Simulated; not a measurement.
# One crystal, many levels of theory: BiAs (buckled honeycomb monolayer), part 2 of 2

Which level of theory is worth its cost for the gap of BiAs (buckled honeycomb monolayer)?

Density functionals, hybrids and G0W0, plane waves, PAW. Known limits of the many-body steps: not at the basis limit; coarse mesh for a sheet; no spin-orbit coupling.

So far. Step 5 (HSE06 on the 3×3×1 mesh): The gap stands +0.73 eV against PBEsol. Step 6 (PBE0 on the 3×3×1 mesh): The gap stands +1.42 eV against PBEsol.

In doubt: masses and optical values from hybrid runs of this build are listed as unsure (step 8), which bears on the screening that GW takes from such a start.

## 7. G0W0@PBEsol, 6×6×1 mesh, 682 empty bands, screening to 90 eV, PAW set soft_1 files

Now the one-shot GW correction: screening in the RPA, then the self-energy of the levels asked for. This step takes PAW set soft_1 files.

This step: G0W0 on PBEsol, plane waves, PAW; PAW set soft_1.

input.yaml

```yaml
crystal:
  lattice:
    - [3.9304314177, 0.0, 0.0]
    - [-1.9652157088, 3.4038534556, 0.0]
    - [0.0, 0.0, 26.3]
  atoms:
    - { symbol: As, position: [0.3333333333, 0.6666666667, 0.4706278333] }
    - { symbol: Bi, position: [0.6666666667, 0.3333333333, 0.5293721667] }
  periodic: [true, true, false]
kpoints:
  mp_grid: { grid: [6, 6, 1] }
hamiltonian:
  xc: pbesol
  pseudopotentials: { kind: paw, paw: { folder: soft_1 }, xc_functional: pbe }
scf:
  occupations: { method: fixed }
  convergence: { dr2_threshold: 1.0e-10 }
gw:
  n_empty_bands: 682
  ecut_chi: 90.0
  qp_bands: [v2, c2]
  qp_kpoints: band_edges
  screening: { model: contour_deformation }
```

Started as:

```sh
> dft run input.yaml --threads 4 --pin off --max-ram 17510MiB --backend cpu --events-out ev --progress --plain --runs-dir out
```

Numbers of over 12 decimals in the logs are rounded to 6 here.

Log:

```text
[...]
Crystal: 2 atoms, lattice volume = 351.858 Å³
Basis set: ecut = 420 eV, 6951 PW (Γ)
Bands: 19, of which v1, the nominal top of the filled ones, is band 15 counted from 1 (14 counted from 0)
Symmetry: 6 space group operations
[...]
k-points: 7 of 36 (time reversal used)
[...]
1    17     -1.5827    -8.1423    -3.5341   -11.9821  0.7023    -1.2690    -1.2770  root
[...]
6    14     -6.8719   -14.9848     1.8127   -12.7530  0.6318    -7.3079    -7.2910  root
     6    15     -6.7284   -14.9004     1.6210   -12.8121  0.6570    -7.2153    -7.1957  root
     6    16     -3.1696    -7.4370    -3.1594   -10.8483  0.6980    -2.9133    -2.9177  root
     6    17     -1.3249    -7.3815    -3.8773   -11.5136  0.6522    -1.0645    -1.0702  root
[key lines of the parts left out:]
SCF converged after 13 iterations
Free energy (F): -17057.076472 eV
Fermi energy:    -4.768903 eV
```

Elapsed: 3.6 min, on 4 threads of Intel Xeon 6975P-C (Granite Rapids), shared host; peak memory 8.3 GiB.

Numbers from this step:

```yaml
bands_summed: 697
plane_waves_in_the_screening_matrix: 611
g0w0_gap_on_the_mesh: 1.830 eV
k_of_the_valence_top: 0, 0, 0
k_of_the_conduction_bottom: 0, 0, 0
starting_gap_on_the_mesh: 1.118 eV
least_direct_g0w0_gap_on_the_computed_points: 1.830 eV
```

The gap on the mesh goes from 1.12 eV to 1.83 eV, a correction of +0.71 eV. Between the two edge states, bare exchange in place of the xc potential would open the gap by 4.48 eV, and correlation takes back 3.77 eV.

## 8. G0W0@HSE06, 6×6×1 mesh, 317 empty bands, screening to 54 eV, PAW set soft_1 files

One-shot GW remembers its start. Another functional's orbitals and levels show by how much. Bands and cutoff are not those of the step before, so part of the change comes from them.

This step: G0W0 on HSE06, plane waves, PAW; PAW set soft_1.

input.yaml, the sections that differ from step 7:

```yaml
hamiltonian:
  xc: hse06
  pseudopotentials: { kind: paw, paw: { folder: soft_1 } }
scf:
  occupations: { method: fixed }
gw:
  n_empty_bands: 317
  ecut_chi: 54.0
  qp_bands: [v2, c2]
  qp_kpoints: band_edges
  screening: { model: contour_deformation }
# crystal, kpoints: as in step 7
```

Log:

```text
[...]
Crystal: 2 atoms, lattice volume = 351.858 Å³
Basis set: ecut = 420 eV, 6951 PW (Γ)
Bands: 19, of which v1, the nominal top of the filled ones, is band 15 counted from 1 (14 counted from 0)
Symmetry: 6 space group operations
[...]
k-points: 7 of 36 (time reversal used)
[...]
1    16     -2.7526    -8.4321    -2.8229   -11.6734  0.7553    -2.3277    -2.3341  root
     1    17     -1.2475    -6.9864    -2.8911   -10.2012  0.7512    -0.9147    -0.9237  root
[...]
6    14     -7.3821   -15.0227     1.7469   -13.1888  0.6970    -7.4694    -7.4690  root
     6    15     -7.2081   -14.9290     1.5684   -13.2142  0.7165    -7.3553    -7.3543  root
     6    16     -2.9151    -7.1806    -2.8196   -10.3264  0.7516    -2.5852    -2.5890  root
     6    17     -0.9218    -7.0073    -3.3533   -10.6409  0.7185    -0.6370    -0.6416  root
[key lines of the parts left out:]
Free energy (F): -17259.866040 eV
Fermi energy:    -5.075457 eV
```

Run time: 2.5 min. Hardware: 4 threads; peak memory 4.8 GiB; 9.2 min of CPU time.

Numbers from this step:

```yaml
bands_summed: 332
plane_waves_in_the_screening_matrix: 337
g0w0_gap_on_the_mesh: 2.167 eV
k_of_the_valence_top: 0, 0, 0
k_of_the_conduction_bottom: 0, 0.3333, 0
starting_gap_on_the_mesh: 1.742 eV
least_direct_g0w0_gap_on_the_computed_points: 2.232 eV
```

Against the run with 6×6×1 mesh, 682 empty bands, screening to 90 eV, PAW set soft_1 files on PBEsol, the gap moves by +0.34 eV, while the start moved by +0.62 eV.

## 9. The ladder

Times are wall times on 4 threads of Intel Xeon 6975P-C (Granite Rapids), shared host, good to a factor of about two. G0W0 rows are gaps on the mesh, lowered by the amount that the mesh misses the start's edges, a rough step that assumes the same correction there, and left as they are where G0W0 moved an edge; those marked * are gaps on the mesh alone. Each GW time includes its own self-consistent start, and the row with a band path holds that path's cost.

| level | mesh | empty bands, cutoff | gap (eV) | least direct gap (eV) | time |
| --- | --- | --- | --- | --- | --- |
| PBEsol | 6×6×1 | - | 1.12 | 1.12 | 2.1 s |
| PBEsol+SOC | 6×6×1 | - | 0.75 | 0.76 | 10 s |
| r2SCAN | 6×6×1 | - | 1.52 | 1.52 | 3.5 s |
| HSE06 | 3×3×1 | - | 1.85 | 1.85 | 12 s |
| PBE0 | 3×3×1 | - | 2.54 | 2.54 | 11 s |
| G0W0@PBEsol | 6×6×1 | 682, 90 eV | 1.83 | - | 3.6 min |
| G0W0@HSE06* | 6×6×1 | 317, 54 eV | 2.17 | - | 2.5 min |

## 10. Summary of results

| Property | Result |
| --- | --- |
| PBEsol | 1.12 eV |
| PBEsol+SOC | 0.75 eV |
| r2SCAN | 1.52 eV |
| HSE06 | 1.85 eV |
| PBE0 | 2.54 eV |
| G0W0@PBEsol | 1.83 eV (697 bands) |
| G0W0@HSE06 | 2.17 eV (332 bands, on the mesh alone) |
| how G0W0 is read | gap on the mesh, lowered by the amount that the mesh misses the start's edges, a rough step that assumes the same correction there |
| known limits | not at the basis limit; coarse mesh for a sheet; no spin-orbit coupling |

In words: The lowest rung within 0.25 eV of G0W0@PBEsol is HSE06 (1.85 eV), though that yardstick moves with the start of G0W0. Of the functionals, HSE06 lies nearest G0W0@PBEsol (+0.02 eV), at 0.056 times its time. The G0W0 values span 0.34 eV over their starting points, which themselves span 0.62 eV; the highest and lowest are at different counts of bands, so the spread is not like for like. PBE0 lies 0.70 eV above HSE06, from the long-range exchange that HSE06 screens away. Spin-orbit coupling changes the PBEsol gap by −0.37 eV; only rows marked SOC hold it. G0W0 puts an edge on another state, which the coupling can shift by another amount. The G0W0 rows differ in bands and cutoff, so their differences hold a basis part of either sign. Bands and cutoff are finite, so the gap is not at the basis limit. The miss can reach some tenths of an eV and take either sign; the mesh is an error of its own. Where an edge is built on 6p states of lead, bismuth or thallium, scalar-relativistic gaps usually stand too wide, by a few tenths to over one eV. The mesh in the plane is coarse for a sheet; gap and any exciton binding can still move on denser ones.

[Paths, hosts, dates, memory and timing lines, banners, echoed tables and standing remarks are left out of the program output.]

[Logs are printed without paths, hosts, clocks, repeated set-up lines and the standing remarks that a program may print on its own settings, such as how far it seeks lower states.]

[Runs of the session that timed out or met a known fault of the program may be left out.]

[Cells called generated may have been cut or substituted from an entry of the Crystallography Open Database or the Materials Project.]

[Hosts, paths, dates, database ids (printed as entryN), source tags and the programs' standing remarks are cut or masked in the printed files.]
